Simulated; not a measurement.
# Lattice dynamics of NaF (model cell, started as layered BN type)

Wanted: phonon frequencies of NaF (model cell, started as layered BN type) and what follows from them.

Method: DFT PBEsol, scalar-relativistic, plane waves, PAW.

The structure was built from a prototype and need not be the compound's stable phase.

## (1) The starting structure

Symmetry: P6_3/mmc, No. 194, hexagonal system. Conventional cell: a = 3.745 Å, b = 3.745 Å, c = 5.405 Å, α = 90.00°, β = 90.00°, γ = 120.00°. Na has 5 F at 2.16 to 2.70 Å nearest. Nearest to F lie 5 Na at 2.16 to 2.70 Å. Farther neighbours and most contacts between anions are not listed.

## (2) Relaxation

The cell and atoms are relaxed, since residual forces and stress would shift the frequencies.

Contents of input.yaml:

```yaml
crystal:
  lattice:
    - [3.74469, 0.0, 0.0]
    - [-1.87235, 3.243, 0.0]
    - [0.0, 0.0, 5.405]
  atoms:
    - { symbol: Na, position: [0.333333, 0.666667, 0.25] }
    - { symbol: Na, position: [0.666667, 0.333333, 0.75] }
    - { symbol: F, position: [0.666667, 0.333333, 0.25] }
    - { symbol: F, position: [0.333333, 0.666667, 0.75] }
kpoints:
  mp_grid: { grid: [6, 6, 4] }
hamiltonian:
  xc: pbesol
scf:
  occupations: { method: gaussian, width: 0.02 }
output:
  forces: true
  stress: true
  eigenvalues: true
  write_density: true
  write_potential: true
  elf: true
  volumetric_format: npy
relax:
  adjacent_minimum: "off"
  f_tol: 0.005
  max_steps: 80
  cell: { stress_tol: 0.05 }
```

Run with:

```sh
> dft run input.yaml --threads 4 --pin off --max-ram 7168MiB --backend cpu --events-out ev --progress --plain --runs-dir out
```

Numbers of over 12 decimals in the logs are rounded to 6 here.

Log:

```text
Warning: the atoms were moved onto the symmetric positions of the space group found under crystal.symmetry.tolerance 1.0e-5 (fractional; no operation is sought that the atoms, as they stand in a round, miss by more than twice it, and no atom is moved by as much as it), and the run uses the moved positions. Before a round's move an operation carried an atom to 3.74e-6 Å from where it should land, the largest such dist [...]
Engine: dft, aarch64-unknown-linux-gnu
Pseudopotentials: kind: paw
Pseudopotential: Na, paw, valence charge 9, recommended cutoff 420 eV (normal), Na.paw
Pseudopotential: F, paw, valence charge 7, recommended cutoff 420 eV (normal), F.paw
Functional definition: PBEsol
  exchange = pbesol_x
  correlation = pbesol_c
Crystal: 4 atoms, lattice volume = 65.638 Å³
Basis set: ecut = 420 eV, 1255 PW (Γ), exchange–correlation on 54×54×80 points (8 copies of the dense FFT grid, shifted against one another)
Bands: 20, of which v1, the nominal top of the filled ones, is band 16 counted from 1 (15 counted from 0)
Symmetry: 24 space group operations
Space group: P63/mmc (ITA 194), of the structure as read, at distance tolerance 4.0e-5 Å
k-points: 21 of 144
Non-local potential: Na, projectors of the file, l = 0: 3, l = 1: 2, l = 2: 1
Non-local potential: F, projectors of the file, l = 0: 2, l = 1: 2, l = 2: 1
PAW form: soft (Blöchl's): semilocal exchange-correlation on the pseudo side does not see the compensation charge
PAW frozen core: Na, regenerated for the run's functional, and the local potential with it (the file was generated under x = pbe(κ = 0.804, μ = 0.219515), c = pbe(β = 0.066725))
PAW frozen core: F, regenerated for the run's functional, and the local potential with it (the file was generated under x = pbe(κ = 0.804, μ = 0.219515), c = pbe(β = 0.066725))
PAW one-centre angular grid: Na, 110 points (default); XC on 64 Gauss nodes
PAW one-centre angular grid: F, 110 points (default); XC on 64 Gauss nodes
Initial density: superposition of atomic densities (neutral atoms: chi_scale 0, normalization atom), corrected by the library's trained network
Initial wavefunctions: pseudopotential atomic-orbital guess
Functional: x = pbesol(κ = 0.804, μ = 0.123457), c = pbesol(β = 0.046)
SCF iter   1: F=—  HF=-4557.424077 eV  |F-HF|=—  |Δ(HF+E_count)|=         —  Δρ=9.25e-3  dr2=3.24e-2  ethr=1.77e-3  ⟨swp⟩=6.0  Hψ=1781  notcnv=0
preconditioner: auto → Resta (q_TF=auto, 2.420 Å⁻¹)  ε∞=2.2  [insulator: Δε(μ)=5.113 eV  Ē_g=21.761 eV  σ=0.020 eV  W_gap=1.00  n_scr=22 (ndim 8)  ℏωp=24.3 eV  f_vac=0.300  D(μ)=0.00/eV (n_scr^D=0)  ε∞_Penn≈2.2]
SCF iter   2: F=—  HF=-4557.414430 eV  |F-HF|=—  |Δ(HF+E_count)|=   9.65e-3  Δρ=2.48e-3  dr2=2.05e-3  ethr=1.01e-4  ⟨swp⟩=2.0  Hψ=812  notcnv=0
SCF iter   3: F=—  HF=-4557.413913 eV  |F-HF|=—  |Δ(HF+E_count)|=   5.17e-4  Δρ=3.97e-4  dr2=5.19e-5  ethr=6.41e-6  ⟨swp⟩=2.0  Hψ=633  notcnv=0
SCF iter   4: F=—  HF=-4557.413605 eV  |F-HF|=—  |Δ(HF+E_count)|=   3.07e-4  Δρ=1.11e-4  dr2=5.81e-6  ethr=1.62e-7  ⟨swp⟩=2.0  Hψ=832  notcnv=0
SCF iter   5: F=—  HF=-4557.413635 eV  |F-HF|=—  |Δ(HF+E_count)|=   3.02e-5  Δρ=2.74e-5  dr2=4.32e-7  ethr=1.81e-8  ⟨swp⟩=2.5  Hψ=742  notcnv=0
SCF iter   6: F=-4557.413636 eV  HF=-4557.413636 eV  |F-HF|=7.17e-8  |Δ(HF+E_count)|=   5.45e-7  Δρ=5.62e-6  dr2=2.33e-8  ethr=3.13e-10  ⟨swp⟩=9.3  Hψ=2740  notcnv=0
SCF 1 converged in 6 iterations: F = -4557.413636 eV  dr2 = 2.33e-8
  greatest PAW one-centre occupation: 0.999 electrons in one spin orbital (limit 2), on the Na atom at site 1 (counted from 0), in its partial waves of l = 0
relax step   1: F+E_penalty+E_count = -4557.41363610 eV  Δ(F+E_penalty+E_count) = +0.000e0 eV  max|allowed force component| = 9.541e-18 eV/Å  Δτ_max = 0.0000 Å  P = -0.566 GPa  Ω = 65.638 Å³  (6 SCF iters, dr2 threshold 1.00e-7 eV, accepted)
Crystal: 4 atoms, lattice volume = 62.908 Å³
Basis set: ecut = 420 eV, 1229 PW (Γ), exchange–correlation on 54×54×80 points (8 copies of the dense FFT grid, shifted against one another)
Initial density: handed on by an earlier stage of this run
Initial wavefunctions: those handed on with the density
iter 1 solved again at ethr=5.24e-5 eV; its pass at ethr=3.10e-3 eV (dr2=1.68e-2 eV) is discarded
SCF iter   1: F=—  HF=-4557.520404 eV  |F-HF|=—  |Δ(HF+E_count)|=         —  Δρ=5.65e-3  dr2=1.71e-2  ethr=5.24e-5  ⟨swp⟩=1.0  Hψ=2281  notcnv=0
preconditioner: auto → Resta (q_TF=auto, 2.438 Å⁻¹)  ε∞=2.3  [insulator: Δε(μ)=5.239 eV  Ē_g=22.110 eV  σ=0.020 eV  W_gap=1.00  n_scr=20 (ndim 8)  ℏωp=24.8 eV  f_vac=0.272  D(μ)=0.00/eV (n_scr^D=0)  ε∞_Penn≈2.3]
SCF iter   2: F=—  HF=-4557.515678 eV  |F-HF|=—  |Δ(HF+E_count)|=   4.73e-3  Δρ=3.03e-3  dr2=2.72e-3  ethr=5.24e-5  ⟨swp⟩=2.2  Hψ=641  notcnv=0
SCF iter   3: F=—  HF=-4557.515148 eV  |F-HF|=—  |Δ(HF+E_count)|=   5.30e-4  Δρ=1.23e-3  dr2=7.60e-4  ethr=8.49e-6  ⟨swp⟩=2.1  Hψ=615  notcnv=0
SCF iter   4: F=—  HF=-4557.515065 eV  |F-HF|=—  |Δ(HF+E_count)|=   8.29e-5  Δρ=1.72e-4  dr2=2.96e-5  ethr=2.37e-6  ⟨swp⟩=2.5  Hψ=641  notcnv=0
SCF iter   5: F=—  HF=-4557.514652 eV  |F-HF|=—  |Δ(HF+E_count)|=   4.13e-4  Δρ=8.37e-5  dr2=4.69e-6  ethr=9.25e-8  ⟨swp⟩=2.0  Hψ=714  notcnv=0
SCF iter   6: F=-4557.514663 eV  HF=-4557.514663 eV  |F-HF|=3.73e-7  |Δ(HF+E_count)|=   1.12e-5  Δρ=1.29e-5  dr2=8.72e-8  ethr=1.25e-9  ⟨swp⟩=7.2  Hψ=3071  notcnv=0
SCF 2 converged in 6 iterations: F = -4557.514663 eV  dr2 = 8.72e-8
relax step   2: F+E_penalty+E_count = -4557.51466342 eV  Δ(F+E_penalty+E_count) = -1.010e-1 eV  max|allowed force component| = 3.354e-17 eV/Å  Δτ_max = 0.0000 Å  P = -0.152 GPa  Ω = 62.908 Å³  energy of the carried Pulay correction = +6.520e-3 eV  (6 SCF iters, dr2 threshold 4.00e-7 eV, accepted)
Crystal: 4 atoms, lattice volume = 61.532 Å³
iter 1 solved again at ethr=2.62e-5 eV; its pass at ethr=3.10e-3 eV (dr2=8.39e-3 eV) is discarded
SCF iter   1: F=—  HF=-4557.610276 eV  |F-HF|=—  |Δ(HF+E_count)|=         —  Δρ=4.67e-3  dr2=8.58e-3  ethr=2.62e-5  ⟨swp⟩=2.1  Hψ=2604  notcnv=0
preconditioner: auto → Resta (q_TF=auto, 2.447 Å⁻¹)  ε∞=2.3  [insulator: Δε(μ)=5.393 eV  Ē_g=22.271 eV  σ=0.020 eV  W_gap=1.00  n_scr=20 (ndim 8)  ℏωp=25.0 eV  f_vac=0.266  D(μ)=0.00/eV (n_scr^D=0)  ε∞_Penn≈2.3]
SCF iter   2: F=—  HF=-4557.608508 eV  |F-HF|=—  |Δ(HF+E_count)|=   1.77e-3  Δρ=2.45e-3  dr2=1.72e-3  ethr=2.62e-5  ⟨swp⟩=2.0  Hψ=628  notcnv=0
SCF iter   3: F=—  HF=-4557.608290 eV  |F-HF|=—  |Δ(HF+E_count)|=   2.18e-4  Δρ=1.09e-3  dr2=5.05e-4  ethr=5.39e-6  ⟨swp⟩=2.2  Hψ=527  notcnv=0
SCF iter   4: F=—  HF=-4557.608257 eV  |F-HF|=—  |Δ(HF+E_count)|=   3.25e-5  Δρ=1.50e-4  dr2=1.36e-5  ethr=1.58e-6  ⟨swp⟩=2.1  Hψ=558  notcnv=0
SCF iter   5: F=—  HF=-4557.607702 eV  |F-HF|=—  |Δ(HF+E_count)|=   5.56e-4  Δρ=5.49e-5  dr2=1.35e-6  ethr=4.24e-8  ⟨swp⟩=2.0  Hψ=756  notcnv=0
SCF iter   6: F=-4557.607705 eV  HF=-4557.607705 eV  |F-HF|=1.80e-7  |Δ(HF+E_count)|=   2.84e-6  Δρ=1.20e-5  dr2=5.70e-8  ethr=1.25e-9  ⟨swp⟩=10.4  Hψ=3523  notcnv=0
SCF 3 converged in 6 iterations: F = -4557.607705 eV  dr2 = 5.70e-8
  Residual-converged pass: ⟨swp⟩=1.0  Hψ=504  notcnv=0  max |occ|·‖R‖ = 6.8e-9 eV (tolerance 1.0e-8 eV)  dr2=5.70e-8  dr2_onsite=7.60e-9  max |Δocc| = 0.0e0
relax step   3: F+E_penalty+E_count = -4557.60770472 eV  Δ(F+E_penalty+E_count) = -9.304e-2 eV  max|allowed force component| = 2.776e-17 eV/Å  Δτ_max = 0.0000 Å  P = -0.439 GPa  Ω = 61.532 Å³  energy of the carried Pulay correction = +9.860e-3 eV  (6 SCF iters, dr2 threshold 4.00e-7 eV, accepted)
[...]
relax step   4: F+E_penalty+E_count = -4557.65492073 eV  Δ(F+E_penalty+E_count) = -4.722e-2 eV  max|allowed force component| = 8.095e-18 eV/Å  Δτ_max = 0.0000 Å  P = +0.673 GPa  Ω = 59.160 Å³  energy of the carried Pulay correction = +1.588e-2 eV  (6 SCF iters, dr2 threshold 4.00e-7 eV, accepted)
[...]
relax step   5: F+E_penalty+E_count = -4557.65563697 eV  Δ(F+E_penalty+E_count) = -7.162e-4 eV  max|allowed force component| = 2.342e-17 eV/Å  Δτ_max = 0.0000 Å  P = +0.018 GPa  Ω = 59.995 Å³  energy of the carried Pulay correction = +1.369e-2 eV  (6 SCF iters, dr2 threshold 4.00e-7 eV, accepted)
[...]
relax step   6: F+E_penalty+E_count = -4557.65879541 eV  Δ(F+E_penalty+E_count) = -3.158e-3 eV  max|allowed force component| = 2.544e-17 eV/Å  Δτ_max = 0.0000 Å  P = +0.075 GPa  Ω = 59.995 Å³  stress off target by 3.24e-1 GPa  SCF on the basis re-selected at this cell (its energy is not comparable with the rows above)  (8 SCF iters)
[...]
relax step   7: F+E_penalty+E_count = -4557.65924035 eV  Δ(F+E_penalty+E_count) = -4.449e-4 eV  max|allowed force component| = 1.041e-17 eV/Å  Δτ_max = 0.0000 Å  P = +0.043 GPa  Ω = 60.073 Å³  energy of the carried Pulay correction = -2.033e-4 eV  (4 SCF iters, dr2 threshold 2.63e-7 eV, accepted)
[...]
relax step   8: F+E_penalty+E_count = -4557.65935523 eV  Δ(F+E_penalty+E_count) = -1.149e-4 eV  max|allowed force component| = 9.830e-18 eV/Å  Δτ_max = 0.0000 Å  P = +0.050 GPa  Ω = 60.073 Å³  stress off target by 6.62e-2 GPa  SCF on the basis re-selected at this cell (its energy is not comparable with the rows above)  (7 SCF iters)
[...]
relax step   9: F+E_penalty+E_count = -4557.65916824 eV  Δ(F+E_penalty+E_count) = +1.870e-4 eV  max|allowed force component| = 4.019e-17 eV/Å  Δτ_max = 0.0000 Å  P = +0.001 GPa  Ω = 60.148 Å³  energy of the carried Pulay correction = -2.036e-4 eV  (5 SCF iters, dr2 threshold 1.10e-8 eV, accepted)
iter 1 solved again at ethr=1.82e-8 eV; its pass at ethr=3.10e-3 eV (dr2=5.81e-6 eV) is discarded
SCF iter   1: F=—  HF=-4557.660324 eV  |F-HF|=—  |Δ(HF+E_count)|=         —  Δρ=2.76e-5  dr2=1.52e-7  ethr=1.82e-8  ⟨swp⟩=3.0  Hψ=3079  notcnv=0
preconditioner: auto → Resta (q_TF=auto, 2.456 Å⁻¹)  ε∞=2.3  [insulator: Δε(μ)=5.575 eV  Ē_g=22.436 eV  σ=0.020 eV  W_gap=1.00  n_scr=20 (ndim 8)  ℏωp=25.3 eV  f_vac=0.272  D(μ)=0.00/eV (n_scr^D=0)  ε∞_Penn≈2.3]
SCF iter   2: F=—  HF=-4557.659417 eV  |F-HF|=—  |Δ(HF+E_count)|=   9.07e-4  Δρ=2.47e-5  dr2=1.48e-7  ethr=4.75e-10  ⟨swp⟩=3.3  Hψ=913  notcnv=0
SCF iter   3: F=—  HF=-4557.659417 eV  |F-HF|=—  |Δ(HF+E_count)|=   2.85e-8  Δρ=1.23e-5  dr2=2.95e-8  ethr=4.62e-10  ⟨swp⟩=2.7  Hψ=685  notcnv=0
SCF iter   4: F=—  HF=-4557.659417 eV  |F-HF|=—  |Δ(HF+E_count)|=   1.14e-8  Δρ=5.04e-6  dr2=5.68e-9  ethr=9.22e-11  ⟨swp⟩=2.5  Hψ=725  notcnv=0
SCF iter   5: F=—  HF=-4557.659417 eV  |F-HF|=—  |Δ(HF+E_count)|=   4.32e-9  Δρ=8.34e-7  dr2=2.56e-10  ethr=1.77e-11  ⟨swp⟩=3.0  Hψ=756  notcnv=0
SCF iter   6: F=-4557.659417 eV  HF=-4557.659417 eV  |F-HF|=2.64e-11  |Δ(HF+E_count)|=  3.46e-10  Δρ=3.25e-7  dr2=3.60e-11  ethr=1.00e-12  ⟨swp⟩=3.0  Hψ=1837  notcnv=0
SCF 10 converged in 6 iterations: F = -4557.659417 eV  dr2 = 3.60e-11
relax step  10: F+E_penalty+E_count = -4557.65941654 eV  Δ(F+E_penalty+E_count) = -2.483e-4 eV  max|allowed force component| = 2.631e-17 eV/Å  Δτ_max = 0.0000 Å  P = +0.004 GPa  Ω = 60.148 Å³  stress off target by 6.62e-3 GPa  SCF on the basis re-selected at this cell (its energy is not comparable with the rows above)  (6 SCF iters)
basis re-selected at this cell: Δ(F+E_penalty+E_count) = -2.483e-4 eV, ΔP = +0.004 GPa vs the last step (what re-selecting the basis moved, of the pressure what is left beyond the Pulay correction that the steps carried, after the strain that the cell walked since its last selection, with what the two solves' SCF thresholds leave and, on support functions, any second-order correction that the steps lacked; it is no m [...]
SCF converged after 6 iterations
Free energy (F): -4557.659417 eV
Harris-Foulkes:  -4557.659417 eV  (|F-HF|=2.64e-11)
Internal energy: -4557.659417 eV  (E = F + TS)
E sigma→0 (E₀):  -4557.659417 eV
Fermi energy:    2.415560 eV
--- Per-component energies (eV) ---
  E_band       = -508.882586
  E_kinetic    = 656.736264
  E_local      = -3840.500389  (includes V_loc(G=0)·N_el)
  E_nonlocal   = 379.701852
  E_hartree    = 1404.446997
  E_xc         = -235.971812
  E_vxc        = -304.584465  (∫ρ·V_xc dr)
  E_paw        = -894.044633  (= ΣΔE_a)
  E_vpaw       = -209.133977  (= ΣTr[D̂ρ^β])
  E_aug_tail   = 0.004004  (compensation charges beyond the density's cutoff)
  E_ewald      = -2028.225973
  E_core_change = 0.194273  (= ΣΔE_core)
  E_smearing   = -0.000000  (= −TS)
  E_closure    = -0.000000  (closes the sum)
  Σ components = -4557.659417   (vs F -4557.659417, Δ=0.00e0)
--- Forces (eV/Å), atoms counted from 1 ---
  atom   1  Na    -0.00000000     0.00000000    -0.00000000
  atom   2  Na     0.00000000     0.00000000     0.00000000
  atom   3  F      0.00000000    -0.00000000     0.00000000
  atom   4  F     -0.00000000     0.00000000    -0.00000000
  max |Σ_I F_I| component: 5.78e-18 eV/Å
--- Stress (GPa, compression-positive) ---
        0.006617       0.000000      -0.000000
        0.000000       0.006617      -0.000000
       -0.000000      -0.000000      -0.000832
  P = ⅓ Tr σ = 0.0041 GPa (0.041 kbar)
--- Band table (eV; the first three rows and the last of 21) ---
  k-point 0: bands = [... 12 lower, -0.9600, -0.6569, -0.6569, -0.3712, 5.2023, 12.3534, 12.3699, 14.9917]
  k-point 1: bands = [... 12 lower, -0.9198, -0.7054, -0.7054, -0.6879, 5.8595, 9.6942, 15.1995, 15.1995]
  k-point 2: bands = [... 12 lower, -0.8167, -0.8167, -0.8167, -0.8167, 7.4807, 7.4807, 15.8938, 15.8938]
  k-point 20: bands = [... 12 lower, -1.0413, -1.0413, -0.5305, -0.5305, 9.7630, 9.7630, 12.2865, 12.2865]
--- Relaxed structure (7 steps of the walk, 7 accepted, 3 SCFs on fresh bases) ---
  F+E_penalty+E_count = -4557.65941654 eV   max|allowed force component| = 2.631e-17 eV/Å   (the final SCF, on the basis selected at the relaxed cell)
  cell:  # Å, volume = 60.1484 Å³
    - [3.892162, 3.0004350876901786e-6, 0.0]
    - [-1.946084, 3.370710, 0.0]
    - [0.0, 0.0, 4.584709]
  atoms:
    - { symbol: Na, position: [0.333333, 0.666667, 0.25] }
    - { symbol: Na, position: [0.666667, 0.333333, 0.750000] }
    - { symbol: F, position: [0.666667, 0.333333, 0.25] }
    - { symbol: F, position: [0.333333, 0.666667, 0.750000] }
```

It took 13 s on 4 threads of Arm Neoverse N1, shared host; peak memory 0.33 GiB; 32 s of CPU time.

Step by step:

```tsv
step	energy less that of the first step (eV)	largest force component (eV/Å)	pressure (GPa)	volume (Å³)
1	0.0000	0.0000	-0.57	65.64
2	-0.1010	0.0000	-0.15	62.91
3	-0.1941	0.0000	-0.44	61.53
4	-0.2413	0.0000	0.67	59.16
5	-0.2420	0.0000	0.02	60.00
6*	-0.2452	0.0000	0.07	60.00
7	-0.2456	0.0000	0.04	60.07
8*	-0.2457	0.0000	0.05	60.07
9	-0.2455	0.0000	0.00	60.15
10*	-0.2458	0.0000	0.00	60.15
```

Relaxation steps marked * repeat the geometry before them on a plane-wave basis chosen anew for their cell, so energy and pressure can jump there.

Forces are held to the 24 operations that the run works with; a distortion that breaks them can't arise in this run.

```tsv
cell as run	before	after	change
a (Å)	3.745	3.892	+3.9 %
b (Å)	3.745	3.892	+3.9 %
c (Å)	5.405	4.585	-15.2 %
volume (Å³/atom)	16.41	15.04	-8.4 %
```

The relaxed structure:

```cif
data_structure
_symmetry_space_group_name_H-M 'P 1'
_symmetry_Int_Tables_number 1
_cell_length_a 3.8922
_cell_length_b 3.8922
_cell_length_c 4.5847
_cell_angle_alpha 90.000
_cell_angle_beta 90.000
_cell_angle_gamma 120.000
_cell_volume 60.15
loop_
_atom_site_label
_atom_site_type_symbol
_atom_site_fract_x
_atom_site_fract_y
_atom_site_fract_z
_atom_site_occupancy
Na1 Na 0.33333 0.66667 0.25000 1
Na2 Na 0.66667 0.33333 0.75000 1
F3 F 0.66667 0.33333 0.25000 1
F4 F 0.33333 0.66667 0.75000 1
```

A gap read on the k-mesh alone can miss the band edges.

This step gave:

| Property | Result |
| --- | --- |
| pressure | 0.004134 GPa |
| gap on the k-mesh | 5.574 eV |
| volume per atom | 15.04 Å³ |
| direct gap on mesh | 5.574 eV |

Valence density in the ac plane at fractional y = 0.333, with atoms of Na and F within 0.2 Å of it. It is the smooth field of the valence electrons, not physical close to the nuclei.

Values in e/Å³, 16 rows by 14 columns, each cell a mean:
```
 0  0  0  0  0  0  0  0  0  0  0  0  0  0
 0  0  0  0  0  0  0  0  1  2  1  0  0  0
 0  0  0  0  0  0  0  1  6 11  8  3  0  0
 0  0  0  0  0  0  0  3 10 18 14  5  0  0
 0  0  0  0  0  0  0  2  8 14 11  4  0  0
 0  0  0  0  0  0  0  0  2  4  3  1  0  0
 0  0  0  0  0  0  0  0  0  0  0  0  0  0
 0  0  0  0  0  0  0  0  0  0  0  0  0  0
 0  0  0  0  0  0  0  0  0  0  0  0  0  0
 0  0  0  0  0  0  0  1  1  2  2  1  0  0
 0  0  0  0  0  0  0  1  4  7  6  2  1  0
 0  0  0  0  0  0  0  2  7 12  9  4  1  0
 0  0  0  0  0  0  0  2  5  9  7  3  1  0
 0  0  0  0  0  0  0  1  2  3  3  1  0  0
 0  0  0  0  0  0  0  0  0  1  1  0  0  0
 0  0  0  0  0  0  0  0  0  0  0  0  0  0
```
Columns run along a (3.9 Å), rows up along c (4.6 Å). Atoms in or near the plane, at fractional coordinates: Na at (0.67, 0.75), F at (0.67, 0.25).

ELF in the ac plane at fractional y = 0.333, with atoms of Na and F within 0.2 Å of it. It is the smooth field of the valence electrons, not physical close to the nuclei.

Values, 16 rows by 14 columns, each cell a mean:
```
0.04 0.09 0.14 0.12 0.06 0.02 0.01 0.03 0.08 0.12 0.10 0.05 0.02 0.01
0.08 0.22 0.30 0.27 0.14 0.03 0.03 0.23 0.44 0.52 0.49 0.32 0.07 0.01
0.12 0.33 0.43 0.39 0.21 0.04 0.10 0.51 0.57 0.48 0.53 0.57 0.24 0.03
0.13 0.37 0.47 0.43 0.24 0.04 0.15 0.57 0.49 0.27 0.38 0.58 0.32 0.04
0.13 0.35 0.45 0.41 0.23 0.04 0.12 0.54 0.55 0.40 0.48 0.58 0.27 0.03
0.09 0.26 0.35 0.31 0.17 0.03 0.04 0.33 0.53 0.57 0.56 0.43 0.12 0.02
0.05 0.13 0.19 0.17 0.08 0.02 0.01 0.07 0.17 0.24 0.21 0.10 0.02 0.01
0.02 0.03 0.04 0.04 0.02 0.02 0.04 0.07 0.09 0.09 0.09 0.08 0.05 0.02
0.02 0.01 0.01 0.01 0.02 0.06 0.20 0.39 0.50 0.54 0.52 0.44 0.27 0.11
0.04 0.01 0.01 0.01 0.03 0.17 0.45 0.70 0.78 0.80 0.79 0.74 0.57 0.29
0.05 0.01 0.01 0.01 0.04 0.24 0.58 0.79 0.79 0.72 0.76 0.80 0.69 0.40
0.05 0.01 0.02 0.02 0.04 0.27 0.63 0.80 0.72 0.53 0.63 0.79 0.73 0.44
0.05 0.01 0.02 0.01 0.04 0.26 0.60 0.80 0.76 0.65 0.71 0.80 0.71 0.42
0.04 0.01 0.01 0.01 0.03 0.20 0.50 0.74 0.79 0.79 0.80 0.77 0.61 0.33
0.02 0.01 0.01 0.01 0.02 0.09 0.28 0.51 0.62 0.67 0.65 0.56 0.37 0.16
0.02 0.02 0.02 0.02 0.02 0.03 0.07 0.15 0.19 0.21 0.20 0.17 0.10 0.04
```
Columns run along a (3.9 Å), rows up along c (4.6 Å). Atoms in or near the plane, at fractional coordinates: Na at (0.67, 0.75), F at (0.67, 0.25).

Electrostatic potential energy in the ac plane at fractional y = 0.333, with atoms of Na and F within 0.2 Å of it. With pseudopotentials it is smooth inside the atoms' cores, unlike the true potential.

Ten even steps from '_' (-46 eV) to '@' (7 eV), each cell a mean:
```
@@@@@@@@@@@@@@@@%%%%%%@@@@@@
@@@@@@@@@@@@@@%%**++**##@@@@
@@@@@@@@@@@@%%**..____==%%@@
@@@@@@@@@@@@%%==______::##@@
@@@@@@@@@@@@%%++..____--%%@@
@@@@@@@@@@@@@@##++--==##%%@@
@@@@@@@@@@@@@@@@%%##%%%%@@@@
@@@@@@@@@@@@@@@@@@@@@@@@@@@@
@@@@@@@@@@@@@@@@@@@@@@@@@@@@
@@@@@@@@@@@@@@@@##++**%%@@@@
@@@@@@@@@@@@@@##--..::++@@@@
@@@@@@@@@@@@@@++..__..--%%@@
@@@@@@@@@@@@@@**::....==@@@@
@@@@@@@@@@@@@@@@**==++%%@@@@
@@@@@@@@@@@@@@@@@@@@@@@@@@@@
@@@@@@@@@@@@@@@@@@@@@@@@@@@@
```
Columns run along a (3.9 Å; values clipped at the 3rd and 97th percentile), rows up along c (4.6 Å). Atoms in or near the plane, at fractional coordinates: Na at (0.67, 0.75), F at (0.67, 0.25).

In this step the volume went from 16.41 to 15.04 Å³/atom.

(Part 1 of 3 ends here.)

[Logs are printed without paths, hosts, clocks, repeated set-up lines and the standing remarks that a program may print on its own settings, such as how far it seeks lower states.]

[Hosts, paths, dates, database ids (printed as entryN), source tags and the programs' standing remarks are cut or masked in the printed files.]
